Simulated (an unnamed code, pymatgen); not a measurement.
# Powder patterns of Hf₂MnBi₃ with pymatgen

Wanted: positions, intensities and indices of the lines of Hf2MnBi3. The structure is made up (other elements in a known structure type) and was relaxed with DFT (PBE) in that symmetry; it need not be stable.

Library: pymatgen 2026.9.24; kinematic powder neutron diffraction, constant wavelength, bound coherent scattering lengths of natural elements, Lorentz factor 1/(sin² θ cos θ), nuclear scattering alone.

## Run 1: neutrons of λ = 1.5402 Å

Contents of run.py:

```python
from pymatgen.analysis.diffraction.neutron import NDCalculator
from pymatgen.core import Lattice, Structure

s = Structure.from_spacegroup(
    "P-4m2", Lattice.tetragonal(4.0951, 8.75726),
    ["Bi", "Bi", "Hf", "Mn"],
    [[0, 0, 0],
     [0, 0.5, 0.62762],
     [0, 0.5, 0.26099],
     [0.5, 0.5, 0]], tol=1e-3)
print(s.composition.formula, "|", len(s), "sites | density %.3f g/cm^3" % s.density)
calc = NDCalculator(wavelength=1.5402)
pat = calc.get_pattern(s, two_theta_range=(0, 50))
print("two_theta,d_spacing,intensity,reflections")
for tt, d, i, hkls in zip(pat.x, pat.d_hkls, pat.y, pat.hkls):
    if i < 1:
        continue
    print(f"{tt:.3f},{d:.4f},{i:.2f}," + " ".join("(" + " ".join(map(str, h["hkl"])) + ")x%d" % h["multiplicity"] for h in hkls))
```

```console
$ python run.py
```

```text
Hf2 Mn1 Bi3 | 6 sites | density 11.747 g/cm^3
two_theta,d_spacing,intensity,reflections
10.090,8.7573,24.92,(0 0 1)x2
20.259,4.3786,11.58,(0 0 2)x2
21.678,4.0951,25.17,(1 0 0)x4
23.963,3.7095,44.12,(1 0 1)x8
29.841,2.9909,67.78,(1 0 2)x8
30.593,2.9191,18.40,(0 0 3)x2
30.847,2.8957,65.25,(1 1 0)x4
32.534,2.7493,48.53,(1 1 1)x8
37.186,2.4153,51.29,(1 1 2)x8
37.808,2.3770,100.00,(1 0 3)x8
44.000,2.0558,10.84,(1 1 3)x8
44.186,2.0476,61.60,(2 0 0)x4
45.443,1.9938,5.58,(2 0 1)x8
47.015,1.9307,12.74,(1 0 4)x8
49.064,1.8548,8.99,(2 0 2)x8
49.733,1.8314,10.90,(2 1 0)x8
```

It took 1.2 s on 4 threads of Arm Neoverse V2, on a shared host, peak memory 0.17 GiB.

16 lines are printed; the strongest is 103 at 37.81° (d = 2.377 Å).

## Run 2: neutrons of λ = 1.5402 Å

Changes to run.py:

```diff
@@ -6 +6 @@
-    ["Bi", "Bi", "Hf", "Mn"],
+    ["Bi", "Bi", "Hf", {"Mn": 0.6, "Cu": 0.4}],
```

```console
$ python run.py
```

```text
Hf2 Mn0.6 Cu0.4 Bi3 | 6 sites | density 11.785 g/cm^3
two_theta,d_spacing,intensity,reflections
10.090,8.7573,5.32,(0 0 1)x2
20.259,4.3786,4.42,(0 0 2)x2
21.678,4.0951,11.06,(1 0 0)x4
23.963,3.7095,21.20,(1 0 1)x8
29.841,2.9909,57.33,(1 0 2)x8
30.593,2.9191,30.78,(0 0 3)x2
30.847,2.8957,50.87,(1 1 0)x4
32.534,2.7493,86.04,(1 1 1)x8
37.186,2.4153,85.79,(1 1 2)x8
37.808,2.3770,100.00,(1 0 3)x8
41.189,2.1893,1.44,(0 0 4)x2
44.000,2.0558,4.14,(1 1 3)x8
44.186,2.0476,86.97,(2 0 0)x4
45.443,1.9938,1.19,(2 0 1)x8
47.015,1.9307,6.11,(1 0 4)x8
49.064,1.8548,3.44,(2 0 2)x8
49.733,1.8314,4.79,(2 1 0)x8
```

Time and hardware: 1.2 s on 4 threads of Arm Neoverse V2, on a shared host, peak memory 0.17 GiB.

17 lines are printed; the strongest is 103 at 37.81° (d = 2.377 Å), with Cu in place of Mn, at the fixed cell, x = 0.4.

**Reading.** The cell of run 1 is tetragonal, P-4m2. In the true structure no condition holds for general hkl: the lattice is primitive. The space group sets no further condition on zones or rows. Absences alone leave P4, P-4, P4/m, P422, P4mm, P-42m, P-4m2 and P4/mmm; intensities must choose among them.

[Logs are printed without paths, hosts, clocks, repeated set-up lines and the standing remarks that a program may print on its own settings, such as how far it seeks lower states.]

[A formula made up here can match a known compound.]
